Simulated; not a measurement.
# The perfect armchair germanene nanoribbon (N = 4, H edges), part 3 of 4

Wanted: the relaxed geometry and the bands of the armchair germanene nanoribbon (N = 4, H edges).

DFT PBE, plane waves, PAW; relaxation of a wire's period (the session's first sound run).

So far, band gap (eV): step 3 (the perfect wire, PBE) 0.864; step 4 (another level of theory, level LDA, cutoff 420 eV, LDA PBE) 0.857; step 5 (another level of theory, level PBEsol, cutoff 420 eV, PBEsol PBE) 0.862; step 6 (levels at the same atoms, level r2SCAN, cutoff 500 eV, r2SCAN PBE) 0.928.

## Step 8: Two-component spinors

This step: DFT PBE, plane waves, fully relativistic PAW; bands of a perfect wire with spin-orbit coupling.

Spin-orbit coupling mixes the spins and splits bands that cross or touch without it, so it can open or close channels. Fully relativistic datasets take the place of the scalar ones. Against the first PBE run of this kind, the mesh along the wire has 8 points against 12.

The input, input.yaml:

```yaml
crystal:
  lattice:
    - [15.747, 0.0, 0.0]
    - [0.0, 7.67, 0.0]
    - [0.0, 0.0, 7.0005114244]
  atoms:
    - { symbol: Ge, position: [0.311572974, 0.547176567, 0.006413333] }
    - { symbol: Ge, position: [0.563690227, 0.54398539, 0.999551869] }
    - { symbol: Ge, position: [0.311572974, 0.452823433, 0.32692] }
    - { symbol: Ge, position: [0.563690227, 0.45601461, 0.333781464] }
    - { symbol: H, position: [0.771679761, 0.497216501, 0.397915403] }
    - { symbol: H, position: [0.228320239, 0.502783499, 0.43541793] }
    - { symbol: Ge, position: [0.436309773, 0.54398539, 0.499551869] }
    - { symbol: Ge, position: [0.688427026, 0.547176567, 0.506413333] }
    - { symbol: Ge, position: [0.436309773, 0.45601461, 0.833781464] }
    - { symbol: Ge, position: [0.688427026, 0.452823433, 0.82692] }
    - { symbol: H, position: [0.228320239, 0.497216501, 0.897915403] }
    - { symbol: H, position: [0.771679761, 0.502783499, 0.93541793] }
kpoints:
  mp_grid: { grid: [1, 1, 8] }
  band_path: { path: ["Γ", Z], npoints: 50 }
scf:
  occupations: { method: fermi_dirac, width: 0.05 }
hamiltonian:
  xc: pbe
  pseudopotentials: { kind: paw_fr }
magnetization:
  noncollinear: true
  spin_orbit: true
```

Command:

```console
$ dft run input.yaml --threads 8 --pin off --max-ram 16384MiB --backend cpu --events-out ev --progress --plain --runs-dir out
```

Numbers of over 12 decimals in the logs are rounded to 6 here.

The program printed:

```text
[...]
non-collinear run that drives no moment, with spin-orbit: no starting moment large enough to seed its density (crystal.atoms[].spin), no starting occupations that ask for one, no magnetisation constraint and no magnetic field, so the semilocal B_xc is pinned to zero
Crystal: 12 atoms, lattice volume = 845.518 Å³
Basis set: ecut = 420 eV, 16555 PW (Γ)
Bands: 140, of which v1, the nominal top of the filled ones, is band 116 counted from 1 (115 counted from 0)
Symmetry: 4 space group operations + 4 with time reversal
[...]
k-points: 5 of 8
Projection manifold: j_resolved (fully-relativistic pseudo-atomic orbitals)
[...]
SCF iter   1: F=—  HF=-34420.111794 eV  |F-HF|=—  |Δ(HF+E_count)|=         —  Δρ=2.41e-2  dr2=4.92e0  dr2_m=0.00e0 (ungated)  ethr=3.10e-3  |M|=0.00e0 ∫|m|=0.00e0 μB  |m|>n=0.0e0 m-floor=0.0e0 τ_xc=0.0e0  β_m=0.30  ⟨swp⟩=7.2  Hψ=1621  notcnv=0  defer=22
[...]
spin=Noncollinear: Resta preconditioning applied to the charge; magnetization (m_x, m_y, m_z) channels mix plain (no charge-response kernel on spin).
SCF iter   2: F=—  HF=-34419.237579 eV  |F-HF|=—  |Δ(HF+E_count)|=   8.74e-1  Δρ=1.61e-2  dr2=2.30e0  dr2_m=0.00e0 (ungated)  ethr=3.10e-3  |M|=0.00e0 ∫|m|=0.00e0 μB  |m|>n=0.0e0 m-floor=0.0e0 τ_xc=0.0e0  β_m=0.61  ⟨swp⟩=2.0  Hψ=421  notcnv=0  defer=64
[...]
SCF iter   9: F=-34418.529808 eV  HF=-34418.529808 eV  |F-HF|=6.39e-8  |Δ(HF+E_count)|=   9.53e-7  Δρ=1.79e-6  dr2=2.64e-8  dr2_m=0.00e0 (ungated)  ethr=8.62e-11  |M|=0.00e0 ∫|m|=0.00e0 μB  |m|>n=0.0e0 m-floor=0.0e0 τ_xc=0.0e0  ⟨swp⟩=16.2  Hψ=1572  notcnv=0
SCF 1 converged in 9 iterations: F = -34418.529808 eV  dr2 = 2.64e-8
[...]
SCF converged after 9 iterations
Magnetization: |M| = 0.0000 μB,  M = (+0.0000, +0.0000, +0.0000) μB
Absolute magnetization: 0.0000 μB (∫|m|)
  site 0: m = (+0.0000, +0.0000, +0.0000) μB, |m| = 0.0000 μB  (R = 0.64 Å)
  site 1: m = (+0.0000, +0.0000, +0.0000) μB, |m| = 0.0000 μB  (R = 0.99 Å)
  site 2: m = (+0.0000, +0.0000, +0.0000) μB, |m| = 0.0000 μB  (R = 0.64 Å)
  site 3: m = (+0.0000, +0.0000, +0.0000) μB, |m| = 0.0000 μB  (R = 0.99 Å)
  site 4: m = (+0.0000, +0.0000, +0.0000) μB, |m| = 0.0000 μB  (R = 0.64 Å)
  site 5: m = (+0.0000, +0.0000, +0.0000) μB, |m| = 0.0000 μB  (R = 0.64 Å)
  site 6: m = (+0.0000, +0.0000, +0.0000) μB, |m| = 0.0000 μB  (R = 0.99 Å)
  site 7: m = (+0.0000, +0.0000, +0.0000) μB, |m| = 0.0000 μB  (R = 0.64 Å)
  site 8: m = (+0.0000, +0.0000, +0.0000) μB, |m| = 0.0000 μB  (R = 0.99 Å)
  site 9: m = (+0.0000, +0.0000, +0.0000) μB, |m| = 0.0000 μB  (R = 0.64 Å)
  site 10: m = (+0.0000, +0.0000, +0.0000) μB, |m| = 0.0000 μB  (R = 0.64 Å)
  site 11: m = (+0.0000, +0.0000, +0.0000) μB, |m| = 0.0000 μB  (R = 0.64 Å)
Free energy (F): -34418.529808 eV
[...]
Internal energy: -34418.529732 eV  (E = F + TS)
E sigma→0 (E₀):  -34418.529770 eV
Entropy (-TS):   -0.000077 eV (-0.006 meV/atom)
Fermi energy:    -1.618448 eV
[...]
--- Band table (eV; the first three rows and the last of 5) ---
  k-point 0: bands = [... 112 lower, -2.2863, -2.2863, -2.0381, -2.0381, -1.1771, -1.1771, -1.1439, -1.1439, ... 20 higher]
  k-point 1: bands = [... 112 lower, -2.4767, -2.4767, -2.1290, -2.1290, -1.1090, -1.1090, -0.9340, -0.9340, ... 20 higher]
  k-point 2: bands = [... 112 lower, -2.8355, -2.8355, -2.3499, -2.3499, -0.9488, -0.9488, -0.5172, -0.5172, ... 20 higher]
  k-point 4: bands = [... 112 lower, -2.8805, -2.8805, -2.8805, -2.8805, -0.5503, -0.5503, -0.5503, -0.5503, ... 20 higher]
```

Wall time 58 s (8 threads of AMD EPYC 9R45, shared host); peak memory 12 GiB; 7.7 min of CPU time.

This step gave:

```yaml
band_gap: 0.8610 eV
```

Electronic bands along the path, in eV, zero at the Fermi level:

| point | band 113 | band 114 | band 115 | band 116 | band 117 | band 118 | band 119 | band 120 |
| --- | --- | --- | --- | --- | --- | --- | --- | --- |
| Γ | -0.67 | -0.67 | -0.42 | -0.42 | 0.44 | 0.44 | 0.47 | 0.47 |
| halfway | -1.22 | -1.22 | -0.73 | -0.73 | 0.67 | 0.67 | 1.10 | 1.10 |
| Z | -1.26 | -1.26 | -1.26 | -1.26 | 1.07 | 1.07 | 1.07 | 1.07 |

The gap is 0.861 eV, against 0.864 eV under PBE at the relaxed period, with no moment.

## Step 9: At a strained period, period over the relaxed period 1.1, k-mesh 1×1×8

This step: DFT PBE, plane waves, PAW; relaxation at a fixed period.

The period is set to 1.1 times the relaxed one and the atoms relax within it: strain changes bond lengths and angles, which shifts the bands against each other. Against the first PBE run of this kind, the mesh along the wire has 8 points against 12.

The cell differs from the one that the last finished run ended in (c 7.001 → 7.701 Å).

Changes to input.yaml since step 8:

```diff
@@ -4,3 +4,3 @@
     - [0.0, 7.67, 0.0]
-    - [0.0, 0.0, 7.0005114244]
+    - [0.0, 0.0, 7.7005625668]
   atoms:
@@ -25,5 +25,6 @@
   xc: pbe
-  pseudopotentials: { kind: paw_fr }
-magnetization:
-  noncollinear: true
-  spin_orbit: true
+relax:
+  max_steps: 40
+  f_tol: 0.02
+output:
+  stress: true
```

The program printed:

```text
Warning: output.stress: scf.convergence.dr2_threshold = 1e-7 eV (the SCF's general default) is looser than the 1.2e-9 eV advised for a printed stress (1e-10 eV for each atom of the cell: 12). What an SCF threshold leaves in a stress goes as its square root, and in the free energy as the threshold itself, and one threshold admits the most on a small cell: [figures from the program's tests cut] Every solve of this run  [...]
[...]
Crystal: 12 atoms, lattice volume = 930.070 Å³
Basis set: ecut = 420 eV, 18141 PW (Γ), exchange–correlation on 216×108×108 points (8 copies of the dense FFT grid, shifted against one another)
Bands: 70, of which v1, the nominal top of the filled ones, is band 58 counted from 1 (57 counted from 0)
Symmetry: 4 space group operations
[...]
k-points: 5 of 8
[...]
SCF iter   1: F=—  HF=-34416.885689 eV  |F-HF|=—  |Δ(HF+E_count)|=         —  Δρ=1.40e-3  dr2=6.58e-2  ethr=1.77e-3  ⟨swp⟩=6.6  Hψ=1339  notcnv=0  defer=5
[...]
SCF iter   6: F=-34416.888350 eV  HF=-34416.888351 eV  |F-HF|=1.31e-6  |Δ(HF+E_count)|=   7.15e-5  Δρ=1.27e-5  dr2=1.24e-6  ethr=8.62e-9  ⟨swp⟩=4.2  Hψ=1041  notcnv=0
SCF 1 converged in 6 iterations: F = -34416.888350 eV  dr2 = 1.24e-6
[...]
relax step   1: F+E_penalty+E_count = -34416.88834956 eV  Δ(F+E_penalty+E_count) = +0.000e0 eV  max|allowed force component| = 4.911e-1 eV/Å  Δτ_max = 0.0000 Å  (6 SCF iters, dr2 threshold 1.00e-5 eV, accepted)
[...]
SCF iter   6: F=-34417.192492 eV  HF=-34417.192487 eV  |F-HF|=4.72e-6  |Δ(HF+E_count)|=   2.51e-5  Δρ=1.55e-5  dr2=2.21e-6  ethr=1.30e-8  ⟨swp⟩=4.0  Hψ=1040  notcnv=0
SCF 2 converged in 6 iterations: F = -34417.192492 eV  dr2 = 2.21e-6
relax step   2: F+E_penalty+E_count = -34417.19249190 eV  Δ(F+E_penalty+E_count) = -3.041e-1 eV  max|allowed force component| = 2.435e-1 eV/Å  Δτ_max = 0.1950 Å  (6 SCF iters, dr2 threshold 1.51e-5 eV, accepted)
SCF iter   1: F=—  HF=-34417.291759 eV  |F-HF|=—  |Δ(HF+E_count)|=         —  Δρ=4.95e-3  dr2=1.76e-1  ethr=1.94e-3  ⟨swp⟩=4.2  Hψ=675  notcnv=0  defer=17
[...]
SCF iter   6: F=-34417.255381 eV  HF=-34417.255379 eV  |F-HF|=2.92e-6  |Δ(HF+E_count)|=   1.33e-6  Δρ=1.62e-5  dr2=3.28e-6  ethr=3.19e-9  ⟨swp⟩=5.0  Hψ=1170  notcnv=0
SCF 3 converged in 6 iterations: F = -34417.255381 eV  dr2 = 3.28e-6
relax step   3: F+E_penalty+E_count = -34417.25538143 eV  Δ(F+E_penalty+E_count) = -6.289e-2 eV  max|allowed force component| = 1.614e-1 eV/Å  Δτ_max = 0.1901 Å  (6 SCF iters, dr2 threshold 3.71e-6 eV, accepted)
[...]
relax step   4: F+E_penalty+E_count = -34417.27134450 eV  Δ(F+E_penalty+E_count) = -1.596e-2 eV  max|allowed force component| = 4.639e-2 eV/Å  Δτ_max = 0.0474 Å  (5 SCF iters, dr2 threshold 6.40e-6 eV, accepted)
[...]
relax step   5: F+E_penalty+E_count = -34417.27373854 eV  Δ(F+E_penalty+E_count) = -2.394e-3 eV  max|allowed force component| = 3.108e-2 eV/Å  Δτ_max = 0.0086 Å  (6 SCF iters, accepted)
[...]
relax step   6: F+E_penalty+E_count = -34417.27419618 eV  Δ(F+E_penalty+E_count) = -4.576e-4 eV  max|allowed force component| = 2.257e-2 eV/Å  Δτ_max = 0.0431 Å  (7 SCF iters, accepted)
SCF iter   1: F=—  HF=-34417.276219 eV  |F-HF|=—  |Δ(HF+E_count)|=         —  Δρ=8.28e-4  dr2=3.82e-3  ethr=2.85e-5  ⟨swp⟩=3.0  Hψ=612  notcnv=0  defer=17
[...]
SCF iter   6: F=-34417.275656 eV  HF=-34417.275656 eV  |F-HF|=4.10e-8  |Δ(HF+E_count)|=   1.27e-7  Δρ=2.38e-6  dr2=5.86e-8  ethr=8.62e-11  ⟨swp⟩=4.0  Hψ=1144  notcnv=0
SCF 7 converged in 6 iterations: F = -34417.275656 eV  dr2 = 5.86e-8
relax step   7: F+E_penalty+E_count = -34417.27565586 eV  Δ(F+E_penalty+E_count) = -1.460e-3 eV  max|allowed force component| = 4.789e-3 eV/Å  Δτ_max = 0.0203 Å  (6 SCF iters, accepted)
[...]
the band table was solved once a step of the walk had ended and its energy, with any forces and stress, was formed, with the checks that follow a solve (1853 applications of the Hamiltonian). They found nothing against the state; the energy, forces and stress were not computed again (output.eigenvalues in the input reference)
[...]
SCF converged after 6 iterations
Free energy (F): -34417.275656 eV
[...]
Internal energy: -34417.275157 eV  (E = F + TS)
E sigma→0 (E₀):  -34417.275406 eV
Entropy (-TS):   -0.000499 eV (-0.042 meV/atom)
Fermi energy:    -1.875227 eV
[...]
--- Forces (eV/Å), atoms counted from 1 ---
  atom   1  Ge     0.00299901    -0.00289360    -0.00284159
  atom   2  Ge    -0.00054827    -0.00335318     0.00478928
  atom   3  Ge     0.00299901     0.00289360     0.00284159
  atom   4  Ge    -0.00054827     0.00335318    -0.00478928
  atom   5  H     -0.00013431     0.00184568     0.00104318
  atom   6  H      0.00013431    -0.00184568    -0.00104318
  atom   7  Ge     0.00054827    -0.00335318     0.00478928
  atom   8  Ge    -0.00299901    -0.00289360    -0.00284159
  atom   9  Ge     0.00054827     0.00335318    -0.00478928
  atom  10  Ge    -0.00299901     0.00289360     0.00284159
  atom  11  H      0.00013431     0.00184568     0.00104318
  atom  12  H     -0.00013431    -0.00184568    -0.00104318
  max |Σ_I F_I| component: 8.67e-19 eV/Å
--- Stress (GPa, compression-positive) ---
       -0.008075       0.000000       0.000000
        0.000000       0.208984       0.002975
        0.000000       0.002975      -1.604419
  P = ⅓ Tr σ = -0.4678 GPa (-4.678 kbar)
--- Band table (eV; the first three rows and the last of 5) ---
  k-point 0: bands = [... 54 lower, -3.3669, -3.1713, -2.7158, -2.1814, -1.5439, -1.5271, -1.2067, -0.1393, ... 8 higher]
  k-point 1: bands = [... 54 lower, -3.5366, -3.1776, -2.8589, -2.3044, -1.4173, -1.3690, -0.9784, -0.2122, ... 8 higher]
  k-point 2: bands = [... 54 lower, -3.6152, -3.2233, -3.1232, -2.5442, -1.1918, -1.0008, -0.5258, -0.4143, ... 8 higher]
  k-point 4: bands = [... 54 lower, -3.6945, -3.6945, -3.0251, -3.0251, -0.7356, -0.7356, -0.3647, -0.3647, ... 8 higher]
--- Relaxed structure (7 steps of the walk, 7 accepted, 0 SCFs on fresh bases) ---
  F+E_penalty+E_count = -34417.27565586 eV   max|allowed force component| = 4.789e-3 eV/Å
  atoms:
    - { symbol: Ge, position: [0.321084, 0.544999, 0.017625] }
    - { symbol: Ge, position: [0.562148, 0.544888, 1.003854] }
    - { symbol: Ge, position: [0.321084, 0.455001, 0.315709] }
    - { symbol: Ge, position: [0.562148, 0.455112, 0.329479] }
    - { symbol: H, position: [0.768736, 0.499226, 0.443228] }
    - { symbol: H, position: [0.231264, 0.500774, 0.390106] }
    - { symbol: Ge, position: [0.437852, 0.544888, 0.503854] }
    - { symbol: Ge, position: [0.678916, 0.544999, 0.517625] }
    - { symbol: Ge, position: [0.437852, 0.455112, 0.829479] }
    - { symbol: Ge, position: [0.678916, 0.455001, 0.815709] }
    - { symbol: H, position: [0.231264, 0.499226, 0.943228] }
    - { symbol: H, position: [0.768736, 0.500774, 0.890106] }
```

Elapsed: 9.3 s, on 8 threads; peak memory 3.5 GiB; 69 s of CPU time.

The steps of the relaxation:

| step | energy less that of the first step (eV) | largest force component (eV/Å) |
| --- | --- | --- |
| 1 | 0.0000 | 0.4911 |
| 2 | -0.3041 | 0.2435 |
| 3 | -0.3670 | 0.1614 |
| 4 | -0.3830 | 0.0464 |
| 5 | -0.3854 | 0.0311 |
| 6 | -0.3858 | 0.0226 |
| 7 | -0.3873 | 0.0048 |

Forces are held to the 4 operations that the run works with; a distortion that breaks them can't arise in this run.

The atoms that moved most (Å):

| atom | dx | dy | dz | length |
| --- | --- | --- | --- | --- |
| H6 | 0.046 | -0.015 | -0.349 | 0.352 |
| H5 | -0.046 | 0.015 | 0.349 | 0.352 |
| H12 | -0.046 | -0.015 | -0.349 | 0.352 |
| H11 | 0.046 | 0.015 | 0.349 | 0.352 |
| Ge1 | 0.150 | -0.017 | 0.086 | 0.174 |
| Ge3 | 0.150 | 0.017 | -0.086 | 0.174 |
| Ge8 | -0.150 | -0.017 | 0.086 | 0.174 |
| Ge10 | -0.150 | 0.017 | -0.086 | 0.174 |

Final coordinates:

```xyz
12
Lattice="15.7470 0.0000 0.0000 0.0000 7.6700 0.0000 0.0000 0.0000 7.7006" Properties=species:S:1:pos:R:3
Ge    5.0561    4.1801    0.1357
Ge    8.8521    4.1793    7.7302
Ge    5.0561    3.4899    2.4311
Ge    8.8521    3.4907    2.5372
H    12.1053    3.8291    3.4131
H     3.6417    3.8409    3.0040
Ge    6.8949    4.1793    3.8800
Ge   10.6909    4.1801    3.9860
Ge    6.8949    3.4907    6.3875
Ge   10.6909    3.4899    6.2814
H     3.6417    3.8291    7.2634
H    12.1053    3.8409    6.8543
```

Numbers from this step:

- energy at zero smearing: -34417.2754 eV
- band gap: 0.6375 eV

Electronic bands along the path, in eV, zero at the Fermi level:

| point | band 55 | band 56 | band 57 | band 58 | band 59 | band 60 | band 61 | band 62 |
| --- | --- | --- | --- | --- | --- | --- | --- | --- |
| Γ | -1.49 | -1.30 | -0.84 | -0.31 | 0.33 | 0.35 | 0.67 | 1.74 |
| halfway | -1.74 | -1.35 | -1.25 | -0.67 | 0.68 | 0.87 | 1.35 | 1.46 |
| Z | -1.82 | -1.82 | -1.15 | -1.15 | 1.14 | 1.14 | 1.51 | 1.51 |

The gap is 0.637 eV, against 0.864 eV under PBE at the relaxed period.

## Step 10: Strain along the wire, period over the relaxed period 0.97, k-mesh 1×1×9

The period is set to 0.97 times the relaxed one and the atoms relax within it: strain changes bond lengths and angles, which shifts the bands against each other. Against the first PBE run of this kind, the mesh along the wire has 9 points against 12.

The cell differs from the one that the last finished run ended in (c 7.701 → 6.790 Å).

Changes to input.yaml since step 9:

```diff
@@ -4,3 +4,3 @@
     - [0.0, 7.67, 0.0]
-    - [0.0, 0.0, 7.7005625668]
+    - [0.0, 0.0, 6.7904960817]
   atoms:
@@ -19,3 +19,3 @@
 kpoints:
-  mp_grid: { grid: [1, 1, 8] }
+  mp_grid: { grid: [1, 1, 9] }
   band_path: { path: ["Γ", Z], npoints: 50 }
```

The program printed:

```text
[...]
Crystal: 12 atoms, lattice volume = 820.153 Å³
Basis set: ecut = 420 eV, 15999 PW (Γ), exchange–correlation on 216×108×96 points (8 copies of the dense FFT grid, shifted against one another)
Bands: 70, of which v1, the nominal top of the filled ones, is band 58 counted from 1 (57 counted from 0)
Symmetry: 4 space group operations
[...]
- { symbol: H, position: [0.772511, 0.496179, 0.382043] }
    - { symbol: H, position: [0.227489, 0.503821, 0.451290] }
    - { symbol: Ge, position: [0.435590, 0.544692, 0.496909] }
    - { symbol: Ge, position: [0.691689, 0.547124, 0.502366] }
    - { symbol: Ge, position: [0.435590, 0.455308, 0.836424] }
    - { symbol: Ge, position: [0.691689, 0.452876, 0.830967] }
    - { symbol: H, position: [0.227489, 0.496179, 0.882043] }
    - { symbol: H, position: [0.772511, 0.503821, 0.951290] }
[key lines of the parts left out:]
SCF converged after 6 iterations
Free energy (F): -34417.683307 eV
Fermi energy:    -1.525724 eV
P = ⅓ Tr σ = 0.2716 GPa (2.716 kbar)
```

It took 6.1 s on 8 threads; peak memory 3.1 GiB.

Step by step:

| step | energy less that of the first step (eV) | largest force component (eV/Å) |
| --- | --- | --- |
| 1 | 0.0000 | 0.4144 |
| 2 | -0.0554 | 0.0909 |
| 3 | -0.0620 | 0.0281 |
| 4 | -0.0627 | 0.0082 |

Forces are held to the 4 operations that the run works with; a distortion that breaks them can't arise in this run.

The atoms that moved most (Å):

| atom | dx | dy | dz | length |
| --- | --- | --- | --- | --- |
| H12 | 0.013 | 0.008 | 0.108 | 0.109 |
| H11 | -0.013 | -0.008 | -0.108 | 0.109 |
| H5 | 0.013 | -0.008 | -0.108 | 0.109 |
| H6 | -0.013 | 0.008 | 0.108 | 0.109 |
| Ge10 | 0.051 | 0.000 | 0.027 | 0.058 |
| Ge1 | -0.051 | 0.000 | -0.027 | 0.058 |
| Ge8 | 0.051 | 0.000 | -0.027 | 0.058 |
| Ge3 | -0.051 | 0.000 | 0.027 | 0.058 |

Final coordinates:

```xyz
12
Lattice="15.7470 0.0000 0.0000 0.0000 7.6700 0.0000 0.0000 0.0000 6.7905" Properties=species:S:1:pos:R:3
Ge    4.8550    4.1964    0.0161
Ge    8.8878    4.1778    6.7695
Ge    4.8550    3.4736    2.2474
Ge    8.8878    3.4922    2.2845
H    12.1647    3.8057    2.5943
H     3.5823    3.8643    3.0645
Ge    6.8592    4.1778    3.3743
Ge   10.8920    4.1964    3.4113
Ge    6.8592    3.4922    5.6797
Ge   10.8920    3.4736    5.6427
H     3.5823    3.8057    5.9895
H    12.1647    3.8643    6.4597
```

Numbers from this step:

```
band gap : 0.9380 eV
```

The electronic bands at the labelled points (eV, zero at the Fermi level):

| point | band 55 | band 56 | band 57 | band 58 | band 59 | band 60 | band 61 | band 62 |
| --- | --- | --- | --- | --- | --- | --- | --- | --- |
| Γ | -1.48 | -1.04 | -0.62 | -0.46 | 0.48 | 0.52 | 1.70 | 2.08 |
| halfway | -1.51 | -1.46 | -1.20 | -0.74 | 0.66 | 1.15 | 1.45 | 2.06 |
| Z | -1.85 | -1.85 | -1.29 | -1.29 | 1.03 | 1.03 | 1.88 | 1.88 |

The gap is 0.938 eV, against 0.864 eV under PBE at the relaxed period.

(Continued in part 4 of 4.)

[Logs are printed without paths, hosts, clocks, repeated set-up lines and the standing remarks that a program may print on its own settings, such as how far it seeks lower states.]

[Hosts, paths, dates, database ids (printed as entryN), source tags and the programs' standing remarks are cut or masked in the printed files.]
